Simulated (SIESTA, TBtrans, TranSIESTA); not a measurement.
# Ca(111) with the stacking steps - + - + -: electron transport

Which level of theory is enough for the transmission of Ca(111) with the stacking steps - + - + -? The current runs along the third cell vector; the first and last atoms are layers of the leads.

Method: PBE, numerical atomic orbitals (DZP), PseudoDojo norm-conserving files converted to PSML; other levels are named step by step, in the first sound run; inputs show where later runs differ, in SIESTA 5.4.2, TranSIESTA 5.4.2 and TBtrans 5.4.2.

This is a report of a sequence of runs, with most program output left out.

## 1. The structure

The cell holds 18 atoms: 18 Ca. Cell: a = 3.903 Å, b = 3.903 Å, c = 57.366 Å, α = 90.0°, β = 90.0°, γ = 60.0°. Regions: left electrode layer, 3 atoms (3 Ca); scattering region, 12 atoms (12 Ca); right electrode layer, 3 atoms (3 Ca). The structure's axis is c.

As a file:

```xyz
18
Lattice="3.9032 0.0000 0.0000 1.9516 3.3803 0.0000 0.0000 0.0000 57.3655" Properties=species:S:1:pos:R:3 pbc="T T T"
Ca    0.0000    0.0000    1.5935
Ca    1.9516    1.1268    4.7805
Ca    3.9032    2.2535    7.9674
Ca    0.0000    0.0000   11.1544
Ca    1.9516    1.1268   14.3414
Ca    3.9032    2.2535   17.5284
Ca    1.9516    1.1268   20.7153
Ca    3.9032    2.2535   23.9023
Ca    1.9516    1.1268   27.0893
Ca    3.9032    2.2535   30.2762
Ca    1.9516    1.1268   33.4632
Ca    3.9032    2.2535   36.6502
Ca    0.0000    0.0000   39.8372
Ca    1.9516    1.1268   43.0241
Ca    3.9032    2.2535   46.2111
Ca    0.0000    0.0000   49.3981
Ca    1.9516    1.1268   52.5851
Ca    3.9032    2.2535   55.7720
```

## 2. One principal layer of the lead

The half-infinite leads enter through self-energies, which come from the Hamiltonian of one bulk principal layer. This run also gives the lead's Fermi level, to which the junction is matched.

Contents of ELEC.fdf:

```
SystemLabel ELEC
NumberOfAtoms 3
NumberOfSpecies 1
%block ChemicalSpeciesLabel
  1 20 Ca
%endblock ChemicalSpeciesLabel
LatticeConstant 1.0 Ang
%block LatticeVectors
  3.903229 0.000000 0.000000
  1.951615 3.380296 0.000000
  0.000000 0.000000 9.560920
%endblock LatticeVectors
AtomicCoordinatesFormat Ang
%block AtomicCoordinatesAndAtomicSpecies
  0.000000 0.000000 1.593487 1
  1.951615 1.126765 4.780460 1
  3.903229 2.253531 7.967434 1
%endblock AtomicCoordinatesAndAtomicSpecies
XC.Functional GGA
XC.Authors PBE
PAO.BasisSize DZP
PAO.EnergyShift 0.01 Ry
PAO.SplitNorm 0.15
Mesh.Cutoff 300 Ry
ElectronicTemperature 300 K
Spin non-polarized
MaxSCFIterations 200
SCF.MustConverge true
SCF.DM.Tolerance 0.0001
SCF.H.Tolerance 0.001 eV
SCF.Mixer.Method Pulay
SCF.Mixer.Weight 0.05
SCF.Mixer.History 10
WriteMullikenPop 1
%block kgrid.MonkhorstPack
  8 0 0 0.0
  0 8 0 0.0
  0 0 10 0.0
%endblock kgrid.MonkhorstPack
Diag.ParallelOverK true
TS.HS.Save true
TS.DE.Save true
```

On the command line:

```
$ OMP_NUM_THREADS=1 mpirun -n 4 siesta ELEC.fdf > dzp.lead.out
```

It took 1.9 s on 4 MPI ranks of AMD EPYC 9B45 (Zen 5), shared host; peak memory 0.18 GiB.

This step gave:

```yaml
free_energy: -3156.2976 eV
fermi_energy: -3.110 eV
orbitals: 27
largest_coupling_past_the_next_principal_layer: 0 eV
```

SIESTA lists orbital radii in bohr. The longest on the lead's atoms, 8.41 bohr, is 4.45 Å, so two such orbitals overlap up to 8.90 Å; the nearest atoms of layers two apart are 12.95 Å apart. The projectors of the pseudopotentials let the Hamiltonian reach a little farther than the overlap.

A principal layer may touch only the next one. The stored Hamiltonian has no element past the next layer.

## 3. Self-consistent junction, 0 V, case PBE, DZP

This step: PBE, numerical atomic orbitals (DZP), PseudoDojo norm-conserving files converted to PSML; open system by non-equilibrium Green functions (TranSIESTA 5.4.2).

The scattering region is made self-consistent with the leads attached; the density comes from a contour in the complex plane, and the charge is free to flow in or out.

Contents of DEV.fdf:

```
SystemLabel DEV
NumberOfAtoms 18
NumberOfSpecies 1
%block ChemicalSpeciesLabel
  1 20 Ca
%endblock ChemicalSpeciesLabel
LatticeConstant 1.0 Ang
%block LatticeVectors
  3.903229 0.000000 0.000000
  1.951615 3.380296 0.000000
  0.000000 0.000000 57.365523
%endblock LatticeVectors
AtomicCoordinatesFormat Ang
%block AtomicCoordinatesAndAtomicSpecies
  0.000000 0.000000 1.593487 1
  1.951615 1.126765 4.780460 1
  3.903229 2.253531 7.967434 1
  0.000000 0.000000 11.154407 1
  1.951615 1.126765 14.341381 1
  3.903229 2.253531 17.528354 1
  1.951615 1.126765 20.715328 1
  3.903229 2.253531 23.902301 1
  1.951615 1.126765 27.089275 1
  3.903229 2.253531 30.276248 1
  1.951615 1.126765 33.463222 1
  3.903229 2.253531 36.650195 1
  0.000000 0.000000 39.837169 1
  1.951615 1.126765 43.024142 1
  3.903229 2.253531 46.211116 1
  0.000000 0.000000 49.398089 1
  1.951615 1.126765 52.585063 1
  3.903229 2.253531 55.772036 1
%endblock AtomicCoordinatesAndAtomicSpecies
XC.Functional GGA
XC.Authors PBE
PAO.BasisSize DZP
PAO.EnergyShift 0.01 Ry
PAO.SplitNorm 0.15
Mesh.Cutoff 300 Ry
ElectronicTemperature 300 K
Spin non-polarized
MaxSCFIterations 200
SCF.MustConverge true
SCF.DM.Tolerance 0.002
SCF.H.Tolerance 0.03 eV
TS.SCF.DM.Tolerance 0.0001
TS.SCF.H.Tolerance 2.205e-04 Ry
SCF.Mixer.Method Pulay
SCF.Mixer.Weight 0.05
SCF.Mixer.History 10
WriteMullikenPop 1
%block kgrid.MonkhorstPack
  8 0 0 0.0
  0 8 0 0.0
  0 0 2 0.0
%endblock kgrid.MonkhorstPack
%block TS.Elecs
  Left
  Right
%endblock TS.Elecs
%block TS.Elec.Left
  HS ELEC.TSHS
  DM-init bulk
  chemical-potential Left
  semi-inf-direction -A3
  electrode-position 1
  bulk true
  Eta 0.0001 eV
  Out-of-core true
  tbt.Out-of-core false
%endblock TS.Elec.Left
%block TS.Elec.Right
  HS ELEC.TSHS
  DM-init bulk
  chemical-potential Right
  semi-inf-direction +A3
  electrode-position end -1
  bulk true
  Eta 0.0001 eV
  Out-of-core true
  tbt.Out-of-core false
%endblock TS.Elec.Right
%block TS.ChemPots
  Left
  Right
%endblock TS.ChemPots
%block TS.ChemPot.Left
  mu V/2
  contour.eq
    begin
      C-Left
      T-Left
    end
%endblock TS.ChemPot.Left
%block TS.Contour.C-Left
  part circle
  from -70.0 eV + V/2 to -10 kT + V/2
  points 40
  method g-legendre
%endblock TS.Contour.C-Left
%block TS.Contour.T-Left
  part tail
  from prev to inf
  points 10
  method g-fermi
%endblock TS.Contour.T-Left
%block TS.ChemPot.Right
  mu -V/2
  contour.eq
    begin
      C-Right
      T-Right
    end
%endblock TS.ChemPot.Right
%block TS.Contour.C-Right
  part circle
  from -70.0 eV - V/2 to -10 kT - V/2
  points 40
  method g-legendre
%endblock TS.Contour.C-Right
%block TS.Contour.T-Right
  part tail
  from prev to inf
  points 10
  method g-fermi
%endblock TS.Contour.T-Right
TS.Elecs.Neglect.Principal true
TS.Contours.Eq.Pole 2.5 eV
%block TS.Contours.nEq
  neq
%endblock TS.Contours.nEq
%block TS.Contour.nEq.neq
  part line
  from -|V|/2 - 5 kT to |V|/2 + 5 kT
  delta 0.02 eV
  method mid-rule
%endblock TS.Contour.nEq.neq
Diag.ParallelOverK true
SaveElectrostaticPotential true
DM.UseSaveDM true
SolutionMethod transiesta
TS.Voltage 0 eV
TS.SCF.dQ.Converge false
TS.Contours.nEq.Eta 0.005 eV
```

On the command line:

```
$ OMP_NUM_THREADS=1 mpirun -n 4 siesta DEV.fdf > dzp.scf0.out
```

The job ended after 17 s (4 MPI ranks; peak memory 0.92 GiB).

Numbers from this step:

```yaml
orbitals: 162
excess_charge_of_the_open_region: 5.79e-4 e
```

The open region is not held to a fixed charge; it ends 5.8e-4 electron over neutrality, which is small.

## 4. T(E) at 0 V, case PBE, DZP

This step: PBE, numerical atomic orbitals (DZP), PseudoDojo norm-conserving files converted to PSML; open system by non-equilibrium Green functions (TBtrans 5.4.2).

T(E) comes from the Green function of the saved Hamiltonian with both leads attached, energy by energy.

Contents of TBT.fdf:

```
TS.Voltage 0 eV
%block TBT.k
  14 0 0 0.0
  0 14 0 0.0
  0 0 1 0.0
%endblock TBT.k
%block TBT.Contour.line
  from -1.02 eV to 1.02 eV
  delta 0.04 eV
  method mid-rule
%endblock TBT.Contour.line
TBT.T.Bulk true
TBT.DOS.Gf true
TBT.T.Eig 0
TBT.Elecs.Eta 0.0001 eV
%include DEV.fdf
```

On the command line:

```
$ OMP_NUM_THREADS=1 mpirun -n 4 tbtrans TBT.fdf > dzp.tbt0.out
```

Run time: 3.4 s. Hardware: 4 MPI ranks; peak memory 0.17 GiB.

This step gave:

| Property | Result |
| --- | --- |
| transmission at the Fermi level | 0.9995 |
| open channels of the lead | 1.198 |
| conductance | 1.003 G₀ |
| conductance per area | 5.89e14 S/m² |

One spin. The transmission by energy, zero at the Fermi level:

| energy (eV) | transmission |
| --- | --- |
| -1.000 | 0.993 |
| -0.920 | 0.984 |
| -0.840 | 1.07 |
| -0.800 | 0.954 |
| -0.720 | 1.03 |
| -0.600 | 1.11 |
| -0.520 | 1.05 |
| -0.440 | 1.07 |
| -0.320 | 1.01 |
| -0.240 | 0.989 |
| -0.160 | 0.990 |
| -0.040 | 0.997 |
| 0.000 | 0.999 |
| 0.040 | 1.05 |
| 0.160 | 0.896 |
| 0.240 | 0.901 |
| 0.320 | 0.880 |
| 0.440 | 0.851 |
| 0.520 | 0.820 |
| 0.600 | 0.870 |
| 0.720 | 1.10 |
| 0.800 | 1.10 |
| 0.920 | 1.21 |
| 0.960 | 1.21 |
| 1.000 | 1.20 |

At the mean Fermi level; k in fractions of b1, b2. Transmission by k, the first 40 of 100 rows:

| k1 | k2 | weight | t |
| --- | --- | --- | --- |
| -0.4286 | -1.24e-17 | 0.0102 | 1.509 |
| -0.3571 | 9.60e-18 | 0.0102 | 0.9971 |
| -0.2857 | -7.14e-18 | 0.0102 | 6.80e-8 |
| -0.2143 | -6.22e-18 | 0.0102 | 0.9995 |
| -0.1429 | -3.57e-18 | 0.0102 | 0.9999 |
| -0.07143 | -1.79e-18 | 0.0102 | 0.9999 |
| 0 | 0 | 0.005102 | 0.9999 |
| 0.5 | 2.05e-17 | 0.005102 | 1.792 |
| -0.4286 | 0.07143 | 0.0102 | 1.683 |
| -0.3571 | 0.07143 | 0.0102 | 0.9337 |
| -0.2857 | 0.07143 | 0.0102 | 0.9974 |
| -0.2143 | 0.07143 | 0.0102 | 5.82e-6 |
| -0.1429 | 0.07143 | 0.0102 | 0.9997 |
| -0.07143 | 0.07143 | 0.0102 | 0.9999 |
| 0 | 0.07143 | 0.0102 | 0.9999 |
| 0.07143 | 0.07143 | 0.0102 | 0.9999 |
| 0.1429 | 0.07143 | 0.0102 | 0.9999 |
| 0.2143 | 0.07143 | 0.0102 | 0.9997 |
| 0.2857 | 0.07143 | 0.0102 | 5.81e-6 |
| 0.3571 | 0.07143 | 0.0102 | 0.9974 |
| 0.4286 | 0.07143 | 0.0102 | 0.9338 |
| 0.5 | 0.07143 | 0.0102 | 1.683 |
| -0.4286 | 0.1429 | 0.0102 | 1.592 |
| -0.3571 | 0.1429 | 0.0102 | 1.077 |
| -0.2857 | 0.1429 | 0.0102 | 0.994 |
| -0.2143 | 0.1429 | 0.0102 | 0.9852 |
| -0.1429 | 0.1429 | 0.0102 | 0.9898 |
| -0.07143 | 0.1429 | 0.0102 | 0.9997 |
| 0 | 0.1429 | 0.0102 | 0.9999 |
| 0.07143 | 0.1429 | 0.0102 | 0.9999 |
| 0.1429 | 0.1429 | 0.0102 | 0.9999 |
| 0.2143 | 0.1429 | 0.0102 | 0.9997 |
| 0.2857 | 0.1429 | 0.0102 | 0.9898 |
| 0.3571 | 0.1429 | 0.0102 | 0.9852 |
| 0.4286 | 0.1429 | 0.0102 | 0.994 |
| 0.5 | 0.1429 | 0.0102 | 1.077 |
| -0.4286 | 0.2143 | 0.0102 | 1.155 |
| -0.3571 | 0.2143 | 0.0102 | 1.155 |
| -0.2857 | 0.2143 | 0.0102 | 0.9967 |
| -0.2143 | 0.2143 | 0.0102 | 0.9908 |

Mulliken DOS an atom, one spin over height of the atomic layer and energy from the Fermi level.

Ten even steps from '0' (0.241 states/eV) to '9' (0.466 states/eV), each cell a mean:
```
734244243447
854222244579
522111122336
743211234567
843233334778
777799777656
212322321113
333555533212
533333333455
423222232234
433233232334
321000011233
322111222334
322100122223
322211232333
433233233334
332211122343
333211223344
100000000001
111000011111
110000001111
000000000000
```
Columns: height of the atomic layer (Å) from 11.2 to 46.2; rows upwards: energy from the Fermi level (eV) from -1 to 1.

One spin. The open channels of the lead by energy, zero at the Fermi level:

| energy (eV) | open channels of the lead |
| --- | --- |
| -1.000 | 0.994 |
| -0.920 | 0.984 |
| -0.880 | 1.01 |
| -0.800 | 0.955 |
| -0.720 | 1.05 |
| -0.640 | 1.08 |
| -0.600 | 1.14 |
| -0.520 | 1.08 |
| -0.440 | 1.11 |
| -0.360 | 1.14 |
| -0.320 | 1.08 |
| -0.240 | 1.11 |
| -0.160 | 1.17 |
| -0.120 | 1.14 |
| -0.040 | 1.20 |
| 0.000 | 1.20 |
| 0.040 | 1.26 |
| 0.120 | 1.20 |
| 0.160 | 1.12 |
| 0.240 | 1.12 |
| 0.320 | 1.06 |
| 0.360 | 1.06 |
| 0.440 | 1.15 |
| 0.520 | 0.984 |
| 0.600 | 1.11 |
| 0.640 | 1.17 |
| 0.720 | 1.35 |
| 0.800 | 1.29 |
| 0.880 | 1.35 |
| 0.920 | 1.41 |
| 1.000 | 1.29 |

One spin; device region. Density of states, device against energy, zero at the Fermi level; read off at these points:

energy (eV), density of states, device (states/eV) and a bar from the least value:
```
   -1.000       2.96 #
   -0.960       2.98 #
   -0.880       2.84 
   -0.840       3.96 ##########
   -0.800       2.86 
   -0.720       3.08 ##
   -0.680       3.11 ##
   -0.640       3.02 ##
   -0.600       4.36 #############
   -0.560       3.52 ######
   -0.520       3.47 #####
   -0.440       4.07 ###########
   -0.400       3.53 ######
   -0.360       3.61 #######
   -0.280       3.46 #####
   -0.240       3.47 #####
   -0.200       3.42 #####
   -0.120       3.44 #####
   -0.080       3.36 #####
   -0.040       3.49 ######
    0.000       3.50 ######
    0.040       4.02 ##########
    0.080       3.73 ########
    0.120       3.59 #######
    0.200       3.81 ########
    0.240       3.97 ##########
    0.280       4.27 ############
    0.360       3.77 ########
    0.400       3.17 ###
    0.440       3.61 #######
    0.480       5.50 #######################
    0.520       3.76 ########
    0.560       6.29 ##############################
    0.640       3.50 ######
    0.680       3.85 #########
    0.720       4.37 #############
    0.800       3.64 #######
    0.840       3.64 #######
    0.880       4.65 ################
    0.960       4.04 ##########
    1.000       4.06 ###########
```

The conductance is 1.00 G0. By hand: With G0 = 2e²/h = 77.48 µS, G = 1.00 × 77.48 µS = 77.7 µS, a resistance of 12.9 kΩ a cell. Per area that is a resistance of 0.00170 Ω µm², or 0.287 fΩ m² once the contact resistance of the lead's 1.206 channels (thermal mean) is taken off.

## 5. Self-consistent junction, 0 V

This step: PBE, numerical atomic orbitals (DZ), PseudoDojo norm-conserving files converted to PSML; open system by non-equilibrium Green functions (TranSIESTA 5.4.2).

Changed here: basis DZ. A smaller basis is cheaper as a rule and a larger one more complete; the conductance shows what that is worth. The electrode was run again at this level first.

DEV.fdf, as its differences from that of step 3:

```diff
@@ -35,3 +35,3 @@
 XC.Authors PBE
-PAO.BasisSize DZP
+PAO.BasisSize DZ
 PAO.EnergyShift 0.01 Ry
```

On the command line:

```
$ OMP_NUM_THREADS=1 mpirun -n 4 siesta DEV.fdf > dz.scf0.out
```

Wall time 6.8 s (4 MPI ranks); peak memory 0.8 GiB.

The run finished with changed settings (basis = "DZ"); it serves as a test.

At this level the lead has no channel at the Fermi level, though it is a metal at the first level: this basis is too small to describe it, and what T shows is the broadening's floor.

Side by side:

| quantity | this run | sound run | difference |
| --- | --- | --- | --- |
| orbitals | 108 | 162 | -54 |
| excess charge of the open region (e) | 0.0322 | 5.790e-4 | 0.0316 |

One result that differs is the excess charge of the open region, 0.0322 e against 5.8e-4 e.

## 6. T(E) at 0 V

This step: PBE, numerical atomic orbitals (DZ), PseudoDojo norm-conserving files converted to PSML; open system by non-equilibrium Green functions (TBtrans 5.4.2).

TBT.fdf is that of step 4.

On the command line:

```
$ OMP_NUM_THREADS=1 mpirun -n 4 tbtrans TBT.fdf > dz.tbt0.out
```

It took 1.3 s on 4 MPI ranks; peak memory 0.18 GiB.

The run finished with changed settings (basis = "DZ"); it serves as a test.

At this level the lead has no channel at the Fermi level, though it is a metal at the first level: this basis is too small to describe it, and what T shows is the broadening's floor.

## 7. Self-consistent junction, 0 V, case functional LDA

This step: LDA, numerical atomic orbitals (DZP), PseudoDojo norm-conserving files converted to PSML; open system by non-equilibrium Green functions (TranSIESTA 5.4.2).

Changed here: functional LDA. The functional moves the levels of the channel against the Fermi level. The electrode was run again at this level first.

DEV.fdf, as its differences from that of step 5:

```diff
@@ -33,5 +33,5 @@
 %endblock AtomicCoordinatesAndAtomicSpecies
-XC.Functional GGA
-XC.Authors PBE
-PAO.BasisSize DZ
+XC.Functional LDA
+XC.Authors PW92
+PAO.BasisSize DZP
 PAO.EnergyShift 0.01 Ry
```

On the command line:

```
$ OMP_NUM_THREADS=1 mpirun -n 4 siesta DEV.fdf > lda.scf0.out
```

Elapsed: 13 s, on 4 MPI ranks; peak memory 0.91 GiB.

The open region is not held to a fixed charge; it ends 0.0012 electron over neutrality, which is small.

## 8. T(E) at 0 V, case functional LDA

This step: LDA, numerical atomic orbitals (DZP), PseudoDojo norm-conserving files converted to PSML; open system by non-equilibrium Green functions (TBtrans 5.4.2).

TBT.fdf is that of step 6.

On the command line:

```
$ OMP_NUM_THREADS=1 mpirun -n 4 tbtrans TBT.fdf > lda.tbt0.out
```

It took 3.5 s on 4 MPI ranks; peak memory 0.18 GiB.

One spin. Table of transmission by energy, zero at the Fermi level:

| energy (eV) | transmission |
| --- | --- |
| -1.000 | 0.986 |
| -0.920 | 0.956 |
| -0.880 | 0.973 |
| -0.800 | 0.952 |
| -0.720 | 1.04 |
| -0.640 | 1.08 |
| -0.600 | 1.08 |
| -0.560 | 1.13 |
| -0.520 | 1.07 |
| -0.480 | 1.13 |
| -0.440 | 1.10 |
| -0.360 | 1.11 |
| -0.320 | 1.17 |
| -0.240 | 1.11 |
| -0.160 | 1.05 |
| -0.120 | 1.05 |
| -0.040 | 1.06 |
| 0.000 | 1.12 |
| 0.040 | 1.11 |
| 0.120 | 1.01 |
| 0.160 | 1.03 |
| 0.240 | 1.01 |
| 0.320 | 0.918 |
| 0.360 | 0.919 |
| 0.440 | 0.915 |
| 0.520 | 0.881 |
| 0.600 | 0.908 |
| 0.640 | 0.923 |
| 0.720 | 0.998 |
| 0.800 | 1.08 |
| 0.880 | 1.19 |
| 0.920 | 1.21 |
| 0.960 | 1.22 |
| 1.000 | 1.20 |

The conductance is 1.09 G0, 9.0 % over that of the case PBE, DZP. Per area that is a resistance of 0.00156 Ω µm², or 0.185 fΩ m² once the contact resistance of the lead's 1.240 channels (thermal mean) is taken off.

## 9. The junction at zero bias, case energy shift 0.02 Ry

This step: PBE, numerical atomic orbitals (DZP), PseudoDojo norm-conserving files converted to PSML; open system by non-equilibrium Green functions (TranSIESTA 5.4.2).

Changed here: energy shift 0.02 Ry. The energy shift sets how far the orbitals reach: a smaller one gives longer tails, which matter for tunnelling. The electrode was run again at this level first.

DEV.fdf, as its differences from that of step 7:

```diff
@@ -33,6 +33,6 @@
 %endblock AtomicCoordinatesAndAtomicSpecies
-XC.Functional LDA
-XC.Authors PW92
+XC.Functional GGA
+XC.Authors PBE
 PAO.BasisSize DZP
-PAO.EnergyShift 0.01 Ry
+PAO.EnergyShift 0.02 Ry
 PAO.SplitNorm 0.15
```

On the command line:

```
$ OMP_NUM_THREADS=1 mpirun -n 4 siesta DEV.fdf > short.scf0.out
```

Wall time 14 s (4 MPI ranks); peak memory 0.86 GiB.

The open region is not held to a fixed charge; it ends 4.0e-4 electron under neutrality, which is small.

## 10. T(E) at 0 V, case energy shift 0.02 Ry

This step: PBE, numerical atomic orbitals (DZP), PseudoDojo norm-conserving files converted to PSML; open system by non-equilibrium Green functions (TBtrans 5.4.2).

TBT.fdf is that of step 8.

On the command line:

```
$ OMP_NUM_THREADS=1 mpirun -n 4 tbtrans TBT.fdf > short.tbt0.out
```

Wall time 3.4 s (4 MPI ranks); peak memory 0.19 GiB.

One spin. The transmission by energy, zero at the Fermi level:

| energy (eV) | transmission |
| --- | --- |
| -1.000 | 0.959 |
| -0.920 | 0.976 |
| -0.880 | 0.998 |
| -0.840 | 1.06 |
| -0.800 | 0.952 |
| -0.720 | 1.07 |
| -0.640 | 1.07 |
| -0.600 | 1.12 |
| -0.520 | 1.06 |
| -0.480 | 1.17 |
| -0.440 | 1.08 |
| -0.360 | 1.08 |
| -0.320 | 1.12 |
| -0.240 | 0.999 |
| -0.160 | 1.00 |
| -0.120 | 1.00 |
| -0.040 | 1.00 |
| 0.000 | 1.05 |
| 0.040 | 1.02 |
| 0.120 | 0.969 |
| 0.160 | 0.976 |
| 0.240 | 0.893 |
| 0.320 | 0.858 |
| 0.360 | 0.867 |
| 0.440 | 0.843 |
| 0.520 | 0.832 |
| 0.600 | 0.836 |
| 0.640 | 0.902 |
| 0.720 | 0.949 |
| 0.800 | 1.02 |
| 0.880 | 1.14 |
| 0.920 | 1.17 |
| 1.000 | 1.19 |

The conductance is 1.02 G0, 1.7 % over that of the case PBE, DZP. Per area that is a resistance of 0.00167 Ω µm², or 0.290 fΩ m² once the contact resistance of the lead's 1.233 channels (thermal mean) is taken off.

## 11. The junction at zero bias

This step: PBE, numerical atomic orbitals (SZ), PseudoDojo norm-conserving files converted to PSML; open system by non-equilibrium Green functions (TranSIESTA 5.4.2).

Changed here: basis SZ. A smaller basis is cheaper as a rule and a larger one more complete; the conductance shows what that is worth. The electrode was run again at this level first.

DEV.fdf, as its differences from that of step 9:

```diff
@@ -35,4 +35,4 @@
 XC.Authors PBE
-PAO.BasisSize DZP
-PAO.EnergyShift 0.02 Ry
+PAO.BasisSize SZ
+PAO.EnergyShift 0.01 Ry
 PAO.SplitNorm 0.15
```

On the command line:

```
$ OMP_NUM_THREADS=1 mpirun -n 4 siesta DEV.fdf > sz.scf0.out
```

It took 6.1 s on 4 MPI ranks; peak memory 0.79 GiB.

The run finished with changed settings (basis = "SZ"); it serves as a test.

At this level the lead has no channel at the Fermi level, though it is a metal at the first level: this basis is too small to describe it, and what T shows is the broadening's floor.

The two runs compared:

| quantity | this run | sound run | difference |
| --- | --- | --- | --- |
| orbitals | 90 | 162 | -72 |
| excess charge of the open region (e) | -0.00365 | 5.790e-4 | -0.00423 |

## 12. Transmission at zero bias

This step: PBE, numerical atomic orbitals (SZ), PseudoDojo norm-conserving files converted to PSML; open system by non-equilibrium Green functions (TBtrans 5.4.2).

TBT.fdf is that of step 10.

On the command line:

```
$ OMP_NUM_THREADS=1 mpirun -n 4 tbtrans TBT.fdf > sz.tbt0.out
```

Run time: 1.2 s. Hardware: 4 MPI ranks; peak memory 0.2 GiB.

The run finished with changed settings (basis = "SZ"); it serves as a test.

At this level the lead has no channel at the Fermi level, though it is a metal at the first level: this basis is too small to describe it, and what T shows is the broadening's floor.

(Continued in part 2 of 2.)

[Logs are printed without paths, hosts, clocks, repeated set-up lines and the standing remarks that a program may print on its own settings, such as how far it seeks lower states.]

[Hosts, paths, dates, database ids (printed as entryN), source tags and the programs' standing remarks are cut or masked in the printed files.]
